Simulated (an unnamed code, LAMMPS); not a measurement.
# A vacancy of O at several sites of glassy 73SiO2-23BaO-4TiO2 (mol %) (72 atoms), part 2 of 3

At which site of glassy 73SiO2-23BaO-4TiO2 (mol %) (72 atoms) does a vacancy of O cost least, and what about the site decides it?

unnamed code; Kohn-Sham DFT, PBE, PAW (set soft_2), plane waves.

The cell: 19 Si, 6 Ba, 1 Ti and 46 O. The quench rate of 8 K/ps is orders of magnitude faster than experiment. The network of bonds at the start is that of the classical potential that made the cell. The Brillouin zone is sampled at Γ only, in a cell whose shortest periodic width is 10 Å. Spin–orbit coupling is left out.

So far. Step 2 (Single point at the start): The r.m.s. force at the start is 1.3 eV/Å. Step 3 (Relaxation): The relaxation converged after 13 steps, 6.32 eV below its start, with a largest force component of 0.040 eV/Å.

## (4) Single point at the relaxed geometry

One more single point at the end of the walk gives the fuller output and checks the residual forces.

Contents of input.yaml:

```yaml
crystal:
  lattice:
    - [10.30279, 0.0, 0.0]
    - [0.0, 10.30279, 0.0]
    - [0.0, 0.0, 10.30279]
  atoms:
    - { symbol: Si, position: [0.41635, 0.01594, 0.82833] }
    - { symbol: Si, position: [0.30945, 0.63953, 0.58233] }
    - { symbol: Si, position: [0.50996, 0.61649, 0.09787] }
    - { symbol: Si, position: [0.97491, 0.38361, 0.76365] }
    - { symbol: Si, position: [0.1102, 0.33786, 0.02436] }
    - { symbol: Si, position: [0.01563, 0.66527, 0.68408] }
    [... 60 atom lines left out ...]
    - { symbol: O, position: [0.00454, 0.25309, 0.67424] }
    - { symbol: O, position: [0.05682, 0.66218, 0.13693] }
    - { symbol: O, position: [0.57034, 0.44595, 0.81836] }
    - { symbol: O, position: [0.65984, 0.65855, 0.70385] }
    - { symbol: O, position: [0.56326, 0.22541, 0.46986] }
    - { symbol: O, position: [0.63309, 0.03376, 0.15023] }
kpoints:
  mp_grid: { grid: [1, 1, 1] }
hamiltonian:
  xc: pbe
scf:
  occupations: { method: gaussian, width: 0.025 }
output:
  forces: true
  stress: true
  populations: true
  dos:
    method: { smearing: { sigma: 0.08 } }
    de: 0.1
    projected: { site_lists: { Ba: [Ba], O: [O], Si: [Si], Ti: [Ti] } }
  eigenvalues: true
  write_density: true
  write_potential: true
  volumetric_format: npy
  elf: true
```

Run with:

```
> dft run input.yaml --threads 4 --pin off --max-ram 8192MiB --backend cpu --events-out ev --progress --plain --runs-dir out
```

Numbers of over 12 decimals in the logs are rounded to 6 here.

Log:

```text
[...]
Crystal: 72 atoms, lattice volume = 1093.615 Å³
Basis set: ecut = 420 eV, 21367 PW (Γ), exchange–correlation on 144×144×144 points (8 copies of the dense FFT grid, shifted against one another)
Bands: 284, of which v1, the nominal top of the filled ones, is band 212 counted from 1 (211 counted from 0)
Symmetry: 1 space group operations
[...]
k-points: 1
[...]
SCF iter   1: F=—  HF=-76468.643326 eV  |F-HF|=—  |Δ(HF+E_count)|=         —  Δρ=2.12e-3  dr2=6.23e-2  ethr=1.77e-3  ⟨swp⟩=6.0  Hψ=1343  notcnv=0  defer=62
[...]
SCF iter   9: F=-76468.651061 eV  HF=-76468.651061 eV  |F-HF|=1.16e-8  |Δ(HF+E_count)|=   2.98e-7  Δρ=3.05e-6  dr2=9.46e-8  ethr=2.36e-11  ⟨swp⟩=20.0  Hψ=2944  notcnv=0
SCF 1 converged in 9 iterations: F = -76468.651061 eV  dr2 = 9.46e-8
[...]
WARN: The input density's exchange-correlation potential varies sharply where the density is thin. Do not read a vacuum level from v_tot or v_xc, or from such a field of the output density. On a cell that repeats whose density bears no net charge and no dipole along the vacuum's axis use v_es (v_loc + v_h of the components); [...]
SCF converged after 9 iterations
Free energy (F): -76468.651061 eV
[...]
Internal energy: -76468.651061 eV  (E = F + TS)
E sigma→0 (E₀):  -76468.651061 eV
Fermi energy:    5.955524 eV
[...]
--- Forces (eV/Å), atoms counted from 1 ---
  atom   1  Si    -0.00064765     0.04069722     0.00340996
  atom   2  Si     0.01284752    -0.00776476     0.00202557
  atom   3  Si     0.02402432    -0.03090241    -0.01488611
  atom   4  Si     0.03194253    -0.00344975    -0.00902346
  atom   5  Si     0.00630503     0.00347464    -0.02045684
  atom   6  Si    -0.01859780    -0.02325615     0.00288214
  atom   7  Si     0.01877326     0.02859310    -0.00529806
  atom   8  Si    -0.02428235    -0.01088204    -0.00057138
  atom   9  Si     0.01496912     0.00130838    -0.00061040
  atom  10  Si    -0.00723754    -0.02207181    -0.00817795
  atom  11  Si    -0.00637622    -0.00574383     0.00939864
  atom  12  Si     0.01566287    -0.00375695     0.01417004
  atom  13  Si     0.00636120    -0.00716710     0.00956760
  atom  14  Si     0.00006578    -0.00458436    -0.00732165
[...]
atom  71  O     -0.00280415    -0.00899821     0.00298525
  atom  72  O     -0.00355142     0.00392274     0.00395812
  max |Σ_I F_I| component: 1.09e-4 eV/Å
--- Stress (GPa, compression-positive) ---
       -1.198032      -0.186212       0.738579
       -0.186213       0.913823      -0.249394
        0.738579      -0.249395       0.048777
  P = ⅓ Tr σ = -0.0785 GPa (-0.785 kbar)
--- Band table (eV) ---
[...]
--- Löwdin populations: 72 sites ---
  site symbol       q [e]
     0     Si      2.4124
     1     Si      2.3480
     2     Si      2.3331
[...]
71      O      6.8115
  spilling = 0.013367 (of n_electrons = 424.000000)
```

It took 15 s on 4 threads of Arm Neoverse V1, shared host; peak memory 1.3 GiB; 56 s of CPU time.

The program notes that the exchange-correlation potential is rough where the density is thin.

The run gave:

- free energy: -76468.6511 eV
- free energy per atom: -1062.0646 eV/atom
- SCF cycles: 9
- pressure: -0.07848 GPa
- r.m.s. force component: 0.01372 eV/Å
- longest force: 0.05261 eV/Å
- Fermi energy: 5.956 eV
- gap (highest filled to lowest empty level): 4.124 eV
- spilling of the projection: 0.01337

## (5) Vacancy of O, site O40

The site has 2 bonded neighbours (Si2) at 1.62 Å on average, by cutoffs that count no bonds between two metal atoms or like ions. The change is made in the relaxed cell and the atoms are relaxed again, with spin allowed.

Contents of input.yaml:

```yaml
crystal:
  lattice:
    - [10.30279, 0.0, 0.0]
    - [0.0, 10.30279, 0.0]
    - [0.0, 0.0, 10.30279]
  atoms:
    [... atom lines 1 to 36 left out ...]
    - { symbol: O, position: [0.8286, 0.36086, 0.80876] }
    - { symbol: O, position: [0.75345, 0.21413, 0.28902] }
    - { symbol: O, position: [0.64675, 0.44434, 0.35419] }
    - { symbol: O, position: [0.08161, 0.39758, 0.8803] }
    - { symbol: O, position: [0.69841, 0.68116, 0.4423] }
    - { symbol: O, position: [0.88384, 0.05742, 0.13158] }
    - { symbol: O, position: [0.17129, 0.27676, 0.42791] }
    [... atom lines 44 to 71 left out ...]
magnetization:
  spin_polarized: true
kpoints:
  mp_grid: { grid: [1, 1, 1] }
hamiltonian:
  xc: pbe
scf:
  occupations: { method: fermi_dirac, width: 0.025 }
  lower_state_search: "off"
output:
  forces: true
  eigenvalues: true
relax:
  f_tol: 0.05
  max_steps: 90
```

Log:

```text
[...]
Crystal: 71 atoms, lattice volume = 1093.615 Å³
Basis set: ecut = 420 eV, 21367 PW (Γ), exchange–correlation on 144×144×144 points (8 copies of the dense FFT grid, shifted against one another)
Bands: 281, of which v1, the nominal top of the filled ones, is band 209 counted from 1 (208 counted from 0)
Symmetry: 1 space group operations
[...]
k-points: 1
[...]
Starting moments: Σ|m| = 1.2 μB on 2 of 71 sites
[...]
SCF iter   1: F=—  HF=-75943.803435 eV  |F-HF|=—  |Δ(HF+E_count)|=         —  Δρ=4.23e-2 (↑4.23e-2 ↓4.21e-2)  dr2=1.45e2  dr2_m=4.66e-2  M=0.578 μB ∫|m|=0.688 μB  β_m=0.30  ethr=3.10e-3  ⟨swp⟩=10.0  Hψ=3375  notcnv=0  defer=98
[...]
spin=Collinear: Kerker preconditioning applied to the charge; magnetization (m = ρ↑ − ρ↓) channel mixes plain (no charge-response kernel on spin).
SCF iter   2: F=—  HF=-75926.057186 eV  |F-HF|=—  |Δ(HF+E_count)|=    1.77e1  Δρ=2.62e-2 (↑2.61e-2 ↓2.62e-2)  dr2=8.25e1  dr2_m=4.14e-2  M=0.000 μB ∫|m|=0.248 μB  β_m=0.30  ethr=3.10e-3  ⟨swp⟩=2.5  Hψ=1055  notcnv=0  defer=132
[...]
spin=Collinear: Resta preconditioning applied to the charge; magnetization (m = ρ↑ − ρ↓) channel mixes plain (no charge-response kernel on spin).
SCF iter   3: F=—  HF=-75908.337887 eV  |F-HF|=—  |Δ(HF+E_count)|=    1.77e1  Δρ=1.42e-2 (↑1.42e-2 ↓1.42e-2)  dr2=3.04e1  dr2_m=2.30e-2  M=0.000 μB ∫|m|=0.159 μB  β_m=0.30  ethr=3.10e-3  ⟨swp⟩=7.0  Hψ=890  notcnv=0  defer=132
SCF iter   4: F=—  HF=-75898.632853 eV  |F-HF|=—  |Δ(HF+E_count)|=    9.71e0  Δρ=6.93e-3 (↑6.92e-3 ↓6.93e-3)  dr2=3.94e0  dr2_m=1.16e-2  M=0.000 μB ∫|m|=0.117 μB  β_m=0.30  ethr=3.10e-3  ⟨swp⟩=5.0  Hψ=990  notcnv=0  defer=134
[...]
SCF iter   8: F=—  HF=-75897.768708 eV  |F-HF|=—  |Δ(HF+E_count)|=   2.21e-2  Δρ=6.01e-4 (↑5.80e-4 ↓6.01e-4)  dr2=1.13e-2  dr2_m=9.41e-4  M=0.000 μB ∫|m|=0.040 μB  β_m=0.30  ethr=1.21e-5  ⟨swp⟩=4.0  Hψ=862  notcnv=0  defer=136
[...]
spin-set hold released at iteration 8 (site moments contracting): the magnetisation degrees of freedom join the quasi-Newton model from the next iteration; the mixer history was flushed
SCF iter   9: F=—  HF=-75897.772687 eV  |F-HF|=—  |Δ(HF+E_count)|=   3.98e-3  Δρ=4.46e-4 (↑4.29e-4 ↓4.46e-4)  dr2=7.06e-3  dr2_m=5.22e-4  M=0.000 μB ∫|m|=0.031 μB  β_m=0.65  ethr=2.70e-6  ⟨swp⟩=2.0  Hψ=568  notcnv=0  defer=136
SCF iter  10: F=—  HF=-75897.780892 eV  |F-HF|=—  |Δ(HF+E_count)|=   8.20e-3  Δρ=2.17e-4 (↑2.17e-4 ↓2.08e-4)  dr2=2.68e-3  dr2_m=1.48e-5  M=0.000 μB ∫|m|=0.006 μB  β_m=0.58  ethr=1.69e-6  ⟨swp⟩=2.0  Hψ=757  notcnv=0  defer=136
[...]
SCF iter  13: F=-75897.781274 eV  HF=-75897.781280 eV  |F-HF|=6.13e-6  |Δ(HF+E_count)|=   4.29e-6  Δρ=1.42e-5 (↑1.40e-5 ↓1.42e-5)  dr2=1.61e-5  dr2_m=4.71e-7  M=0.000 μB ∫|m|=0.001 μB  β_m=0.70  ethr=1.50e-8  ⟨swp⟩=20.0  Hψ=4946  notcnv=0
SCF iter  14: F=-75897.781277 eV  HF=-75897.781278 eV  |F-HF|=1.65e-6  |Δ(HF+E_count)|=   1.69e-6  Δρ=8.51e-6 (↑8.51e-6 ↓8.15e-6)  dr2=3.57e-6  dr2_m=1.39e-7  M=0.000 μB ∫|m|=0.000 μB  ethr=3.84e-9  ⟨swp⟩=4.0  Hψ=1852  notcnv=0
WARN: the starting moments were not kept: the SCF closed with an absolute magnetisation of 4.9e-4 μB, where they sum to 1.2 μB in size (2 sites). That is at most 0.1 of that sum. Measured as dr2_m measures the in/out step, that magnetisation stands 2.3e-8 eV from none, [...]
SCF 1 converged in 14 iterations: F = -75897.781277 eV  dr2 = 3.57e-6
[...]
relax step   1: F+E_penalty+E_count = -75897.78127678 eV  Δ(F+E_penalty+E_count) = +0.000e0 eV  max|allowed force component| = 3.036e0 eV/Å  Δτ_max = 0.0000 Å  (14 SCF iters, dr2 threshold 6.25e-5 eV, accepted)
[... from here on, the SCF cycles and remarks between the steps are left out ...]
relax step   2: F+E_penalty+E_count = -75898.60693861 eV  Δ(F+E_penalty+E_count) = -8.257e-1 eV  max|allowed force component| = 1.644e0 eV/Å  Δτ_max = 0.1947 Å  (7 SCF iters, dr2 threshold 1.00e-4 eV, accepted)
relax step   3: F+E_penalty+E_count = -75898.86653736 eV  Δ(F+E_penalty+E_count) = -2.596e-1 eV  max|allowed force component| = 1.981e0 eV/Å  Δτ_max = 0.1947 Å  (7 SCF iters, dr2 threshold 1.00e-4 eV, accepted)
relax step   4: F+E_penalty+E_count = -75898.94253371 eV  Δ(F+E_penalty+E_count) = -7.600e-2 eV  max|allowed force component| = 9.153e-1 eV/Å  Δτ_max = 0.1931 Å  (7 SCF iters, dr2 threshold 1.00e-4 eV, accepted)
relax step   5: F+E_penalty+E_count = -75899.02020998 eV  Δ(F+E_penalty+E_count) = -7.768e-2 eV  max|allowed force component| = 2.762e-1 eV/Å  Δτ_max = 0.1262 Å  (6 SCF iters, dr2 threshold 1.00e-4 eV, accepted)
relax step   6: F+E_penalty+E_count = -75899.01208178 eV  Δ(F+E_penalty+E_count) = +8.128e-3 eV  max|allowed force component| = 9.709e-1 eV/Å  Δτ_max = 0.2000 Å  (8 SCF iters, dr2 threshold 6.95e-6 eV, rejected (line search))
relax step   7: F+E_penalty+E_count = -75899.08100779 eV  Δ(F+E_penalty+E_count) = -6.080e-2 eV  max|allowed force component| = 1.931e-1 eV/Å  Δτ_max = 0.0970 Å  (10 SCF iters, accepted)
relax step   8: F+E_penalty+E_count = -75899.09224272 eV  Δ(F+E_penalty+E_count) = -1.123e-2 eV  max|allowed force component| = 1.781e-1 eV/Å  Δτ_max = 0.1000 Å  (8 SCF iters, dr2 threshold 3.40e-6 eV, accepted)
relax step   9: F+E_penalty+E_count = -75899.02184032 eV  Δ(F+E_penalty+E_count) = +7.040e-2 eV  max|allowed force component| = 4.014e-1 eV/Å  Δτ_max = 0.1500 Å  (7 SCF iters, dr2 threshold 1.55e-5 eV, rejected (line search))
relax step  10: F+E_penalty+E_count = -75899.09413960 eV  Δ(F+E_penalty+E_count) = -1.897e-3 eV  max|allowed force component| = 1.928e-1 eV/Å  Δτ_max = 0.0750 Å  (10 SCF iters, accepted)
relax step  11: F+E_penalty+E_count = -75899.10301360 eV  Δ(F+E_penalty+E_count) = -8.874e-3 eV  max|allowed force component| = 7.059e-2 eV/Å  Δτ_max = 0.0556 Å  (6 SCF iters, dr2 threshold 3.16e-5 eV, accepted)
relax step  12: F+E_penalty+E_count = -75899.10360784 eV  Δ(F+E_penalty+E_count) = -5.942e-4 eV  max|allowed force component| = 5.336e-2 eV/Å  Δτ_max = 0.0102 Å  (8 SCF iters, accepted)
relax step  13: F+E_penalty+E_count = -75899.10433721 eV  Δ(F+E_penalty+E_count) = -7.294e-4 eV  max|allowed force component| = 4.740e-2 eV/Å  Δτ_max = 0.0175 Å  (8 SCF iters, accepted)
SCF converged after 8 iterations
Magnetization: 0.0000 μB (209.0000 up, 209.0000 down)
Absolute magnetization: 0.0000 μB (∫|ρ↑−ρ↓|, with the PAW one-centre terms)
[...]
Per-site moments (μB) at R_I (Å): [(-7.121500590130776e-10, 0.667702), (-3.8153676479372304e-10, 0.651787), (7.395526552163103e-10, 0.654270), (4.15725666862363e-9, 0.665962), (1.957044871163822e-10, 0.671681), [...]
Free energy (F): -75899.104337 eV
[...]
Internal energy: -75899.104337 eV  (E = F + TS)
E sigma→0 (E₀):  -75899.104337 eV
Fermi energy:    5.912913 eV
[...]
Σ components = -75899.104337   (vs F -75899.104337, Δ=0.00e0)
--- Forces (eV/Å), atoms counted from 1 ---
  atom   1  Si     0.00774691    -0.00774033     0.01108079
  atom   2  Si     0.01561389    -0.00986491    -0.01357151
  atom   3  Si    -0.01255377     0.02465720    -0.01248671
  atom   4  Si    -0.00592445    -0.00199263    -0.02340108
[...]
atom  71  O     -0.00953091     0.00992285     0.00090857
  max |Σ_I F_I| component: 5.01e-5 eV/Å
--- Band table (eV) ---
[...]
--- Relaxed structure (13 steps of the walk, 11 accepted, 0 SCFs on fresh bases) ---
  F+E_penalty+E_count = -75899.10433721 eV   max|allowed force component| = 4.740e-2 eV/Å
  atoms:
    - { symbol: Si, position: [0.421499, 0.013944, 0.825372] }
    - { symbol: Si, position: [0.301863, 0.629014, 0.587749] }
    - { symbol: Si, position: [0.507001, 0.615879, 0.100005] }
    - { symbol: Si, position: [0.977822, 0.415127, 0.757741] }
[...]
- { symbol: O, position: [0.634894, 0.038808, 0.149858] }
```

Elapsed: 4.7 min, on 4 threads; peak memory 2 GiB.

The program notes that starting moments were not kept.

The relaxation converged after 13 steps, 1.32 eV below its start, with a largest force component of 0.047 eV/Å.

The surroundings of the place of the removed atom, after relaxation: 14 atoms, nearest first, with positions taken from that point. Atoms keep their numbers of the cell before the removal, where the removed atom was number 40.

```tsv
atom	x	y	z	distance (Å)	bonds
Si4	-0.18	-0.97	0.88	1.32	4
Si6	0.13	1.32	0.30	1.36	4
O51	-1.08	1.85	-0.71	2.26	2
O65	1.62	1.60	-0.41	2.31	2
O67	0.12	-2.31	-0.08	2.31	3
O37	-1.72	-1.26	1.27	2.49	2
O41	0.87	-1.08	2.15	2.56	2
O56	0.15	2.18	1.65	2.74	3
O31	-1.94	-1.93	-1.75	3.26	2
Si16	-1.07	-3.05	-0.97	3.38	4
O53	3.04	-0.32	-1.52	3.42	3
Si2	3.16	1.24	-0.87	3.50	4
O60	1.17	0.07	-3.34	3.54	3
Si13	-2.65	2.27	-0.85	3.59	4
```

The column of bonds counts only the pairs O-Si within 2.08 Å, O-Ba within 3.29 Å, O-Ti within 2.64 Å, Si-Si within 2.51 Å; other neighbours, such as metal atoms beside each other in a compound, aren't counted, and periodic images can show an atom twice.

The largest move is 0.42 Å, by O51.

## (6) Vacancy of O, site O61

The site has 5 bonded neighbours (Ba4Si) at 2.72 Å on average. 

Input and log are left out; they have the form of those shown for this kind of step.

Run time: 6.7 min. Hardware: 4 threads of Arm Neoverse V1, shared host; peak memory 2 GiB.

The relaxation converged after 19 steps, 0.353 eV below its start, with a largest force component of 0.019 eV/Å.

## (7) Vacancy of O, site O45

The site has 2 bonded neighbours (TiSi) at 1.73 Å on average. 

Input and log are left out; they have the form of those shown for this kind of step.

Elapsed: 4.4 min, on 4 threads of Arm Neoverse V1, shared host; peak memory 2 GiB; 17 min of CPU time.

The relaxation converged after 12 steps, 0.856 eV below its start, with a largest force component of 0.029 eV/Å.

## (8) Vacancy of O, site O65

The site has 2 bonded neighbours (Si2) at 1.67 Å on average. 

Input and log are left out; they have the form of those shown for this kind of step.

It took 3.5 min on 4 threads of Arm Neoverse V1, shared host; peak memory 2 GiB.

The relaxation converged after 9 steps, 0.597 eV below its start, with a largest force component of 0.049 eV/Å.

(Continued in part 3 of 3.)

[Logs are printed without paths, hosts, clocks, repeated set-up lines and the standing remarks that a program may print on its own settings, such as how far it seeks lower states.]

[Hosts, paths, dates, database ids (printed as entryN), source tags and the programs' standing remarks are cut or masked in the printed files.]
